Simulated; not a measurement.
**Predicting a coupling of 1 ML Cr on Rh(111), fcc site, 2 substrate layers from a short series in in-plane strain**

One exchange coupling of 1 ML Cr on Rh(111), fcc site, 2 substrate layers was computed for several values of in-plane strain. Fit a simple law to all rows but one, and predict the row left out.

Method: r²SCAN; plane-wave spin-polarised DFT, collinear, PAW, exchange couplings from one run's states; PAW set soft_1.

In doubt: couplings from runs with rigid moments are approximate, which bears on exchange couplings and what follows from them.

### 1. Starting point

The cell holds 6 atoms: 4 Rh and 2 Cr. Cell: a = 2.684 Å, b = 5.368 Å, c = 18.307 Å, α = 90.0°, β = 90.0°, γ = 120.0°. pseudomorphic film on a typed substrate lattice, hard-sphere layer spacings, unrelaxed, 14 A of vacuum. Vacuum lies along c.

### 2. The reference run

Input file input.yaml:

```yaml
crystal:
  lattice:
    - [2.683965, 0.0, 0.0]
    - [-2.683966, 4.648764, 0.0]
    - [0.0, 0.0, 18.30653]
  atoms:
    - { symbol: Rh, position: [0.0, 0.0, 0.382377] }
    - { symbol: Rh, position: [0.0, 0.5, 0.382377] }
    - { symbol: Rh, position: [0.666667, 0.1666665, 0.502086] }
    - { symbol: Rh, position: [0.666667, 0.6666665, 0.502086] }
    - { symbol: Cr, position: [0.333333, 0.3333335, 0.617623], spin: 3.3 }
    - { symbol: Cr, position: [0.333333, 0.8333335, 0.617623], spin: -3.3 }
magnetization:
  spin_polarized: true
kpoints:
  mp_grid: { grid: [14, 7, 1] }
  band_path:
    path:
      - [0.0, 0.0, 0.0]
      - [-0.5, 0.5, 0.0]
      - [-0.4999999379, -6.21e-08, 0.0]
      - [6.21e-08, -0.5000000621, 0.0]
      - [0.0, 0.0, 0.0]
    npoints: 11
hamiltonian:
  xc: r2scan
  pseudopotentials: { kind: paw, paw: { folder: soft_1 } }
scf:
  occupations: { method: fermi_dirac, width: 0.1 }
  lower_state_search: "off"
output:
  write_bands: true
  eigenstates:
    nscf_kmesh: { grid: [20, 10, 1] }
    top_band: c96
    exchange_couplings: { magnetic: [{ species: Cr }], moments: rigid }
checkpoint:
  read: ground.run
```

Started as:

```bash
dft run input.yaml --threads 4 --pin off --max-ram 8192MiB --backend cpu --events-out ev --progress --plain --runs-dir out
```

Numbers of over 12 decimals in the logs are rounded to 6 here.

Output:

```text
[...]
k-point 0 ↑: bands = [... 44 lower, 3.5395, 3.6454, 3.6949, 4.1246, 4.3399, 4.6564, 4.9357, 5.1048, ... 10 higher]
  k-point 1 ↑: bands = [... 44 lower, 3.4332, 3.6423, 3.7648, 3.9314, 4.1211, 4.6022, 4.7857, 5.0611, ... 10 higher]
  k-point 2 ↑: bands = [... 44 lower, 3.3878, 3.5034, 3.6258, 3.9384, 4.0291, 4.0405, 4.2702, 4.5082, ... 10 higher]
  k-point 31 ↓: bands = [... 44 lower, 3.3346, 3.3554, 4.1674, 4.3730, 4.4554, 5.4624, 5.4717, 5.9357, ... 10 higher]
[key lines of the parts left out:]
SCF converged after 3 iterations
Magnetization: 0.0000 μB (48.0000 up, 48.0000 down)
Free energy (F): -32422.983419 eV
Fermi energy:    4.125890 eV
```

The job ended after 6 min (4 threads of Arm Neoverse V1, shared host; peak memory 3 GiB; 24 min of CPU time).

The state is antiferromagnetic, the couplings are taken by the formula for rigid moments, and E = −Σ J_ij e_i·e_j over ordered pairs of unit vectors. The series follows the Cr–Cr pairs at 2.68 Å that are the strongest in this run (other pairs at that distance have -17.4 to -17.4 meV and are not followed). The other runs scale the plane of the sheet and the atoms with it by 1 + ε, without relaxing, and converge the same order anew.

### 3. The series

| strain ε (%) | J (meV) | mean-field temperature (K) | largest moment (μB) | cheapest rotation on the mesh | gap |
| --- | --- | --- | --- | --- | --- |
| -4 | -72.67 | 1805 | 2.98 | not negative | none |
| -2 | ? | ? | ? | ? | ? |
| -1 | -66.12 | 1777 | 3.21 | not negative | none |
| 0 | -63.46 | 1755 | 3.27 | not negative | none |
| +2 | -57.91 | 1696 | 3.38 | not negative | none |
| +4 | -52.57 | 1628 | 3.47 | not negative | none |

The cheapest rotation is the lowest energy of a small turn of the moments; a negative one marks a state that is not the lowest by its couplings. Wanted: J at strain ε = -2 %.

### 4. The fit

J is a net of several terms, and no law is assured; as a first guess try a power of the distance, |J| ∝ d^(−n), a straight line of ln|J| against ln(1 + ε): ln|J| = a + b ln(1 + ε), with n = −b.

| x = ln(1 + ε) | y = ln\|J\| | x − x̄ | y − ȳ | fit |
| --- | --- | --- | --- | --- |
| -0.04082 | 4.286 | -0.0425 | 0.156 | 4.302 |
| -0.01005 | 4.191 | -0.0117 | 0.0617 | 4.177 |
| 0 | 4.150 | -0.00163 | 0.0206 | 4.136 |
| 0.01980 | 4.059 | 0.0182 | -0.0709 | 4.056 |
| 0.03922 | 3.962 | 0.0376 | -0.168 | 3.977 |

With x̄ = 0.001630 and ȳ = 4.130, least squares gives b = Σ(x − x̄)(y − ȳ)/Σ(x − x̄)² = -4.064 and a = ȳ − b x̄ = 4.136. At x = -0.02020 the line gives y = 4.218, so J = -67.9 meV.

### 5. Summary of results

| Quantity | Value |
| --- | --- |
| J predicted by the fit | -67.9 meV |
| J of the withheld run | -68.6 meV |
| mean-field temperature of the withheld run | 1793 K |
| largest moment of the withheld run | 3.15 μB |
| its cheapest rotation and gap | not negative, none |

The fit predicts -67.9 meV, and the withheld run gave -68.6 meV: a miss of under 1 %. The line holds the rows used within 2 % of J. The mean exponent is n = 4.1; between neighbouring rows it runs from 3.1 to 5.0. In 6 of the 6 runs the program gave no Tyablikov temperature (low dimensional).

What this leaves open: Computed site moments are counted inside spheres whose size follows the cell. Couplings at rigid moments can miss size and sign. Atoms were strained with the cell and not relaxed. Temperatures are mean-field values for classical spins, which lie above the model's own transition. Against total energies, these couplings put the other orders at 512 meV («ferro +», self-consistent 439) a magnetic atom above «antiferro q=(0,1/2,0) +−» (free energies at a smearing of 0.1 eV; pairs out to 7.1 Å, the last 1 Å of which moves the sums by up to 1.3 meV; q in fractions of the reciprocal vectors of the smallest cell). The program's own search for lower states was off in the run that this rests on.

[Logs and program files are shortened in this print: banners, set-up blocks, solver, clock and traceback lines can be left out without a mark of their own.]

[Logs are printed without paths, hosts, clocks, repeated set-up lines and the standing remarks that a program may print on its own settings, such as how far it seeks lower states.]

[Hosts, paths, dates, database ids (printed as entryN), source tags and the programs' standing remarks are cut or masked in the printed files.]

[Where a cell is said to come from a database of computed structures, the database is the Materials Project.]
